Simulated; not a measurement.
**SiC (model cell, started as NiAs type): from the cell to its phonons**

Wanted: phonon frequencies of SiC (model cell, started as NiAs type) and what follows from them.

Calculated with an electronic-structure code; DFT PBEsol, scalar-relativistic, plane waves, PAW.

The structure was built from a prototype and need not be the compound's stable phase.

### Step 1. Starting point

It takes space group P6_3/mmc (No. 194, hexagonal). Conventional cell: a = 2.606 Å, b = 2.606 Å, c = 4.170 Å, α = 90.00°, β = 90.00°, γ = 120.00°. Nearest to Si lie 6 C at 1.83 Å and 2 Si at 2.09 Å. Nearest to C lie 6 Si at 1.83 Å. Farther neighbours are not listed.

### Step 2. Coarse relaxation

A rough relaxation comes first, because large forces or stress need no tight tolerances yet.

Input file input.yaml:

```yaml
crystal:
  lattice:
    - [2.6064, 0.0, 0.0]
    - [-1.3032, 2.2572, 0.0]
    - [0.0, 0.0, 4.17023]
  atoms:
    - { symbol: Si, position: [0.0, 0.0, 0.0] }
    - { symbol: Si, position: [0.0, 0.0, 0.5] }
    - { symbol: C, position: [0.333333, 0.666667, 0.25] }
    - { symbol: C, position: [0.666667, 0.333333, 0.75] }
kpoints:
  mp_grid: { grid: [9, 9, 6] }
hamiltonian:
  xc: pbesol
scf:
  occupations: { method: gaussian, width: 0.1 }
output:
  forces: true
  stress: true
  eigenvalues: true
relax:
  adjacent_minimum: "off"
  f_tol: 0.05
  max_steps: 80
  cell: { stress_tol: 0.5 }
```

On the command line:

```console
$ dft run input.yaml --threads 4 --pin off --max-ram 7168MiB --backend cpu --events-out ev --progress --plain --runs-dir out
```

Numbers of over 12 decimals in the logs are rounded to 6 here.

Log:

```text
[...]
F+E_penalty+E_count = -1734.58708382 eV   max|allowed force component| = 8.142e-16 eV/Å   (the final SCF, on the basis selected at the relaxed cell)
  cell:  # Å, volume = 33.3836 Å³
    - [2.852219, 0.0, 0.0]
    - [-1.426110, 2.470094, 0.0]
    - [0.0, 0.0, 4.738452]
  atoms:
    - { symbol: Si, position: [0, 0, 0] }
    - { symbol: Si, position: [0, 0, 0.5] }
    - { symbol: C, position: [0.333333, 0.666667, 0.25] }
    - { symbol: C, position: [0.666667, 0.333333, 0.750000] }
[key lines of the parts left out:]
SCF converged after 4 iterations
Free energy (F): -1734.587084 eV
Fermi energy:    13.683084 eV
P = ⅓ Tr σ = 0.1502 GPa (1.502 kbar)
```

The job ended after 3.1 s (4 threads of Intel Xeon Platinum 8488C (Sapphire Rapids), shared host; peak memory 0.36 GiB).

Relaxation path:

```
step  energy less that of the first step (eV)  largest force component (eV/Å)  pressure (GPa)  volume (Å³)
   1                                   0.0000                          0.0000          155.39        24.53
   2                                  -1.8932                          0.0000           88.94        26.87
   3                                  -3.1632                          0.0000           23.11        30.80
   4                                  -3.3117                          0.0000            6.07        32.41
   5                                  -3.3236                          0.0000           -0.45        33.12
  6*                                  -3.4191                          0.0000            2.38        33.12
   7                                  -3.4207                          0.0000            0.15        33.38
  8*                                  -3.4211                          0.0000            0.15        33.38
```

Relaxation steps marked * repeat the geometry before them on a plane-wave basis chosen anew for their cell, so energy and pressure can jump there.

Forces are held to the 24 operations that the run works with; a distortion that breaks them can't arise in this run.

```csv
cell as run,before,after,change
a (Å),2.606,2.852,+9.4 %
b (Å),2.606,2.852,+9.4 %
c (Å),4.170,4.738,+13.6 %
volume (Å³/atom),6.13,8.35,+36.1 %
```

Final coordinates:

```xyz
4
Lattice="2.8522 0.0000 0.0000 -1.4261 2.4701 0.0000 0.0000 0.0000 4.7385" Properties=species:S:1:pos:R:3 pbc="T T T"
Si    0.0000    0.0000    0.0000
Si    0.0000    0.0000    2.3692
C     0.0000    1.6467    1.1846
C     1.4261    0.8234    3.5538
```

This step gave:

| Item | Value |
| --- | --- |
| pressure | 0.1502 GPa |
| volume per atom | 8.346 Å³ |
| gap on the k-mesh | 0 eV |

In this step the volume went from 6.13 to 8.35 Å³/atom.

### Step 3. Relaxation

Harmonic phonons are second derivatives at a point where the forces vanish, and they are wanted at zero stress, so atoms and cell are relaxed first.

Input file input.yaml:

```yaml
crystal:
  lattice:
    - [2.8522193514, 0.0, 0.0]
    - [-1.4261096757, 2.4700944155, 0.0]
    - [0.0, 0.0, 4.7384518945]
  atoms:
    - { symbol: Si, position: [0.0, 0.0, 0.0] }
    - { symbol: Si, position: [0.0, 0.0, 0.5] }
    - { symbol: C, position: [0.3333333333, 0.6666666667, 0.25] }
    - { symbol: C, position: [0.6666666667, 0.3333333333, 0.75] }
kpoints:
  mp_grid: { grid: [15, 15, 8] }
hamiltonian:
  xc: pbesol
scf:
  occupations: { method: gaussian, width: 0.1 }
output:
  forces: true
  stress: true
  eigenvalues: true
  write_density: true
  write_potential: true
  elf: true
  volumetric_format: npy
relax:
  adjacent_minimum: "off"
  f_tol: 0.005
  max_steps: 80
  cell: { stress_tol: 0.05 }
```

Log:

```text
[...]
Crystal: 4 atoms, lattice volume = 33.384 Å³
Basis set: ecut = 420 eV, 651 PW (Γ), exchange–correlation on 40×40×64 points (8 copies of the dense FFT grid, shifted against one another)
Bands: 12, of which v1, the nominal top of the filled ones, is band 8 counted from 1 (7 counted from 0)
Symmetry: 24 space group operations
[...]
k-points: 135 of 1800
[...]
SCF iter   1: F=—  HF=-1734.590580 eV  |F-HF|=—  |Δ(HF+E_count)|=         —  Δρ=6.95e-3  dr2=1.43e-2  ethr=1.77e-3  ⟨swp⟩=5.2  Hψ=10505  notcnv=0
[...]
SCF iter   6: F=-1734.586752 eV  HF=-1734.586752 eV  |F-HF|=5.66e-10  |Δ(HF+E_count)|=   1.44e-8  Δρ=2.43e-6  dr2=8.10e-10  ethr=5.41e-10  ⟨swp⟩=6.0  Hψ=9746  notcnv=0
SCF 1 converged in 6 iterations: F = -1734.586752 eV  dr2 = 8.10e-10
[...]
relax step   1: F+E_penalty+E_count = -1734.58675223 eV  Δ(F+E_penalty+E_count) = +0.000e0 eV  max|allowed force component| = 1.480e-16 eV/Å  Δτ_max = 0.0000 Å  P = -0.324 GPa  Ω = 33.384 Å³  (6 SCF iters, dr2 threshold 1.00e-7 eV, accepted)
Crystal: 4 atoms, lattice volume = 33.373 Å³
[...]
SCF iter   3: F=-1734.586868 eV  HF=-1734.586868 eV  |F-HF|=6.56e-8  |Δ(HF+E_count)|=   1.43e-7  Δρ=1.68e-5  dr2=9.21e-8  ethr=2.50e-9  ⟨swp⟩=8.5  Hψ=10197  notcnv=0
SCF 2 converged in 3 iterations: F = -1734.586868 eV  dr2 = 9.21e-8
relax step   2: F+E_penalty+E_count = -1734.58686804 eV  Δ(F+E_penalty+E_count) = -1.158e-4 eV  max|allowed force component| = 3.516e-16 eV/Å  Δτ_max = 0.0000 Å  P = -0.202 GPa  Ω = 33.373 Å³  energy of the carried Pulay correction = +2.399e-5 eV  (3 SCF iters, dr2 threshold 4.00e-7 eV, accepted)
Crystal: 4 atoms, lattice volume = 33.344 Å³
[...]
SCF iter   3: F=-1734.586940 eV  HF=-1734.586940 eV  |F-HF|=2.32e-8  |Δ(HF+E_count)|=   2.92e-7  Δρ=1.64e-5  dr2=6.86e-8  ethr=6.45e-10  ⟨swp⟩=9.2  Hψ=11833  notcnv=0
SCF 3 converged in 3 iterations: F = -1734.586940 eV  dr2 = 6.86e-8
relax step   3: F+E_penalty+E_count = -1734.58693968 eV  Δ(F+E_penalty+E_count) = -7.164e-5 eV  max|allowed force component| = 1.924e-15 eV/Å  Δτ_max = 0.0000 Å  P = +0.025 GPa  Ω = 33.344 Å³  energy of the carried Pulay correction = +8.007e-5 eV  (3 SCF iters, dr2 threshold 1.03e-7 eV, accepted)
[...]
SCF iter   5: F=-1734.586854 eV  HF=-1734.586854 eV  |F-HF|=4.55e-13  |Δ(HF+E_count)|=  1.86e-11  Δρ=9.55e-8  dr2=2.28e-12  ethr=1.00e-12  ⟨swp⟩=5.9  Hψ=6960  notcnv=0
SCF 4 converged in 5 iterations: F = -1734.586854 eV  dr2 = 2.28e-12
relax step   4: F+E_penalty+E_count = -1734.58685430 eV  Δ(F+E_penalty+E_count) = +8.538e-5 eV  max|allowed force component| = 1.776e-15 eV/Å  Δτ_max = 0.0000 Å  P = +0.022 GPa  Ω = 33.344 Å³  stress off target by 2.62e-2 GPa  SCF on the basis re-selected at this cell (its energy is not comparable with the rows above)  (5 SCF iters)
basis re-selected at this cell: Δ(F+E_penalty+E_count) = +8.538e-5 eV, ΔP = -0.003 GPa vs the last step (what re-selecting the basis moved, of the pressure what is left beyond the Pulay correction that the steps carried, after the strain that the cell walked since its last selection, with what the two solves' SCF thresholds leave and, on support functions, any second-order correction that the steps lacked; it is no m [...]
SCF converged after 5 iterations
Free energy (F): -1734.586854 eV
[...]
Internal energy: -1734.585006 eV  (E = F + TS)
E sigma→0 (E₀):  -1734.585930 eV
Entropy (-TS):   -0.001848 eV (-0.462 meV/atom)
Fermi energy:    13.676162 eV
[...]
--- Stress (GPa, compression-positive) ---
        0.026161      -0.000000      -0.000000
       -0.000000       0.026161      -0.000000
       -0.000000      -0.000000       0.013769
  P = ⅓ Tr σ = 0.0220 GPa (0.220 kbar)
--- Band table (eV; the first three rows and the last of 135) ---
  k-point 0: bands = [... 4 lower, 13.0033, 13.5498, 13.5498, 13.8384, 19.2085, 19.5972, 21.3073, 21.9121]
  k-point 1: bands = [... 4 lower, 13.0346, 13.2136, 13.5426, 13.5426, 19.2982, 19.6080, 21.6402, 21.6402]
  k-point 2: bands = [... 4 lower, 13.1206, 13.1206, 13.5158, 13.5158, 19.4380, 19.6317, 21.1620, 21.1620]
  k-point 134: bands = [... 4 lower, 5.4695, 5.4695, 12.5068, 12.5068, 17.5802, 17.5802, 18.3248, 18.3248]
--- Relaxed structure (3 steps of the walk, 3 accepted, 1 SCFs on fresh bases) ---
[...]
cell:  # Å, volume = 33.3442 Å³
    - [2.852189, 0.0, 0]
    - [-1.426095, 2.470068, 0]
    - [0, -1.025647955620758e-19, 4.732959]
  atoms:
    - { symbol: Si, position: [0, 0, 0] }
    - { symbol: Si, position: [0, 0, 0.500000] }
    - { symbol: C, position: [0.333333, 0.666667, 0.250000] }
    - { symbol: C, position: [0.666667, 0.333333, 0.75] }
```

It took 4.5 s on 4 threads; peak memory 0.43 GiB.

Step by step:

```csv
step,energy less that of the first step (eV),largest force component (eV/Å),pressure (GPa),volume (Å³)
1,0.0000,0.0000,-0.32,33.38
2,-0.0001,0.0000,-0.20,33.37
3,-0.0002,0.0000,0.03,33.34
4*,-0.0001,0.0000,0.02,33.34
```

Relaxation steps marked * repeat the geometry before them on a plane-wave basis chosen anew for their cell, so energy and pressure can jump there.

The run keeps the 24 symmetry operations that it works with, so distortions that break them were not tested.

```
conventional cell, symmetrised  before  after  change
                         a (Å)   2.852  2.852  -0.0 %
                         b (Å)   2.852  2.852  -0.0 %
                         c (Å)   4.738  4.733  -0.1 %
              volume (Å³/atom)    8.35   8.34  -0.1 %
```

The relaxed structure:

```xyz
4
Lattice="2.8522 0.0000 0.0000 -1.4261 2.4701 0.0000 0.0000 0.0000 4.7330" Properties=species:S:1:pos:R:3 pbc="T T T"
Si    0.0000    0.0000    0.0000
Si    0.0000    0.0000    2.3665
C     0.0000    1.6467    1.1832
C     1.4261    0.8234    3.5497
```

This step gave:

```
pressure        : 0.02203 GPa
volume per atom : 8.336 Å³
```

Valence density in the ac plane at fractional y = 1.000, with atoms of Si within 0.2 Å of it. It is the smooth field of the valence electrons, not physical close to the nuclei.

Ten even steps from '_' (0.05 e/Å³) to '@' (0.59 e/Å³):
```
__..::++**++++====++++**++::..
::--==**##**++++++++**##**==--
==++**########****########**++
****####%%%%%%%%%%%%%%%%####**
****####%%%%@@@@@@@@%%%%####**
******##%%%%@@@@@@@@%%%%##****
****####%%%%@@@@@@@@%%%%####**
****####%%%%%%%%%%%%%%%%####**
==++**########****########**++
::--==**##**++++++++**##**==--
__..::++**++++====++++**++::..
____::==++++========++++==::__
__..::++**++++====++++**++::..
::--==**##**++++++++**##**==--
==++**########****########**++
****####%%%%%%%%%%%%%%%%####**
****####%%%%@@@@@@@@%%%%####**
******##%%%%@@@@@@@@%%%%##****
****####%%%%@@@@@@@@%%%%####**
****####%%%%%%%%%%%%%%%%####**
==++**########****########**++
::--==**##**++++++++**##**==--
__..::++**++++====++++**++::..
____::==++++========++++==::__
```
Columns run along a (2.9 Å), rows up along c (4.7 Å). Atoms in or near the plane, at fractional coordinates: Si at (0.00, 0.00), Si at (0.00, 0.50).

Electrostatic potential energy in the ac plane at fractional y = 1.000, with atoms of Si within 0.2 Å of it. With pseudopotentials it is smooth inside the atoms' cores, unlike the true potential.

Ten even steps from '0' (-51 eV) to '9' (13 eV):
```
001368999986310
112579999997521
335789999998753
677899999999877
889999999999998
999999999999999
889999999999998
677899999999877
335789999998753
112579999997521
001368999986310
000368999986300
001368999986310
112579999997521
335789999998753
677899999999877
889999999999998
999999999999999
889999999999998
677899999999877
335789999998753
112579999997521
001368999986310
000368999986300
```
Columns run along a (2.9 Å; values clipped at the 3rd and 97th percentile), rows up along c (4.7 Å). Atoms in or near the plane, at fractional coordinates: Si at (0.00, 0.00), Si at (0.00, 0.50).

ELF in the ac plane at fractional y = 1.000, with atoms of Si within 0.2 Å of it. It is the smooth field of the valence electrons, not physical close to the nuclei.

Values, 23 rows by 15 columns, each cell a mean:
```
0.22 0.16 0.16 0.29 0.44 0.45 0.38 0.32 0.32 0.38 0.45 0.44 0.29 0.16 0.16
0.11 0.15 0.27 0.46 0.57 0.56 0.50 0.45 0.45 0.50 0.56 0.57 0.46 0.27 0.15
0.21 0.26 0.42 0.58 0.64 0.64 0.60 0.57 0.57 0.60 0.64 0.64 0.58 0.42 0.26
0.33 0.38 0.48 0.58 0.64 0.66 0.65 0.63 0.63 0.65 0.66 0.64 0.58 0.48 0.38
0.38 0.40 0.46 0.54 0.61 0.66 0.66 0.65 0.65 0.66 0.66 0.61 0.54 0.46 0.40
0.37 0.39 0.45 0.53 0.61 0.65 0.66 0.65 0.65 0.66 0.65 0.60 0.53 0.45 0.39
0.36 0.39 0.47 0.56 0.62 0.66 0.66 0.64 0.64 0.66 0.66 0.62 0.56 0.47 0.39
0.28 0.33 0.46 0.58 0.64 0.65 0.63 0.61 0.61 0.63 0.65 0.64 0.58 0.46 0.33
0.16 0.21 0.35 0.53 0.62 0.61 0.56 0.52 0.52 0.56 0.61 0.62 0.53 0.35 0.21
0.15 0.15 0.22 0.38 0.51 0.51 0.44 0.39 0.39 0.44 0.51 0.51 0.38 0.22 0.15
0.35 0.20 0.14 0.25 0.40 0.43 0.35 0.30 0.30 0.35 0.43 0.40 0.25 0.14 0.20
0.36 0.20 0.14 0.25 0.40 0.42 0.35 0.29 0.29 0.35 0.42 0.40 0.25 0.14 0.20
0.16 0.15 0.21 0.38 0.51 0.51 0.44 0.38 0.38 0.44 0.51 0.51 0.38 0.21 0.15
0.15 0.20 0.35 0.52 0.61 0.60 0.55 0.51 0.51 0.55 0.60 0.61 0.52 0.35 0.20
0.28 0.32 0.45 0.58 0.64 0.65 0.63 0.60 0.60 0.63 0.65 0.64 0.58 0.45 0.32
0.36 0.39 0.47 0.56 0.62 0.66 0.66 0.64 0.64 0.66 0.66 0.62 0.56 0.47 0.39
0.37 0.39 0.45 0.53 0.60 0.65 0.66 0.65 0.65 0.66 0.65 0.61 0.53 0.45 0.39
0.38 0.40 0.46 0.54 0.61 0.66 0.66 0.65 0.65 0.66 0.65 0.61 0.54 0.46 0.40
0.34 0.38 0.48 0.58 0.64 0.66 0.65 0.63 0.63 0.65 0.66 0.64 0.58 0.48 0.38
0.22 0.27 0.42 0.58 0.64 0.64 0.61 0.57 0.57 0.61 0.64 0.64 0.58 0.42 0.27
0.11 0.15 0.28 0.47 0.58 0.57 0.50 0.45 0.45 0.50 0.57 0.58 0.47 0.28 0.15
0.21 0.16 0.16 0.30 0.44 0.46 0.38 0.33 0.33 0.38 0.46 0.44 0.30 0.16 0.16
0.48 0.24 0.12 0.22 0.37 0.40 0.33 0.27 0.27 0.33 0.40 0.37 0.22 0.12 0.24
```
Columns run along a (2.9 Å), rows up along c (4.7 Å). Atoms in or near the plane, at fractional coordinates: Si at (0.00, 0.00), Si at (0.00, 0.50).

In this step the volume went from 8.35 to 8.34 Å³/atom.

### Step 4. Tight relaxation

Phonons need a cell at rest on their own settings, so the relaxation is repeated with tight tolerances on forces and stress, using the mesh and the filling of the phonon run that follows.

Input file input.yaml:

```yaml
crystal:
  lattice:
    - [2.8521892348, 0.0, 0.0]
    - [-1.4260946174, 2.4700683338, 0.0]
    - [0.0, 0.0, 4.7329589985]
  atoms:
    - { symbol: Si, position: [0.0, 0.0, 0.0] }
    - { symbol: Si, position: [0.0, 0.0, 0.5] }
    - { symbol: C, position: [0.3333333333, 0.6666666667, 0.25] }
    - { symbol: C, position: [0.6666666667, 0.3333333333, 0.75] }
kpoints:
  mp_grid: { grid: [15, 15, 8] }
hamiltonian:
  xc: pbesol
scf:
  occupations: { method: methfessel_paxton, width: 0.15 }
output:
  forces: true
  stress: true
  eigenvalues: true
relax:
  adjacent_minimum: "off"
  f_tol: 0.001
  max_steps: 60
  cell: { stress_tol: 0.01 }
```

Log:

```text
[...]
Crystal: 4 atoms, lattice volume = 33.344 Å³
Basis set: ecut = 420 eV, 651 PW (Γ), exchange–correlation on 40×40×64 points (8 copies of the dense FFT grid, shifted against one another)
Bands: 12, of which v1, the nominal top of the filled ones, is band 8 counted from 1 (7 counted from 0)
Symmetry: 24 space group operations
[...]
k-points: 135 of 1800
[...]
--- Relaxed structure (3 steps of the walk, 3 accepted, 1 SCFs on fresh bases) ---
[...]
cell:  # Å, volume = 33.3440 Å³
    - [2.852394, 0, 0]
    - [-1.426197, 2.470245, 0]
    - [0, 0, 4.732258]
  atoms:
    - { symbol: Si, position: [0, 0, 0] }
    - { symbol: Si, position: [0, 0, 0.5] }
    - { symbol: C, position: [0.333333, 0.666667, 0.25] }
    - { symbol: C, position: [0.666667, 0.333333, 0.75] }
[key lines of the parts left out:]
SCF converged after 6 iterations
Free energy (F): -1734.585859 eV
Fermi energy:    13.670947 eV
P = ⅓ Tr σ = -0.0078 GPa (-0.078 kbar)
```

Elapsed: 4 s, on 4 threads; peak memory 0.43 GiB; 13 s of CPU time.

Little changed from the start: no atom moved by 0.005 Å and no cell edge by 0.1 %.

Numbers from this step:

```
pressure : -0.007836 GPa
```

The forces vanish by symmetry and the pressure is -0.008 GPa, within the tolerances set. The cell now holds 8.34 Å³/atom.

(Part 1 of 3 ends here.)

[Logs are printed without paths, hosts, clocks, repeated set-up lines and the standing remarks that a program may print on its own settings, such as how far it seeks lower states.]

[Hosts, paths, dates, database ids (printed as entryN), source tags and the programs' standing remarks are cut or masked in the printed files.]
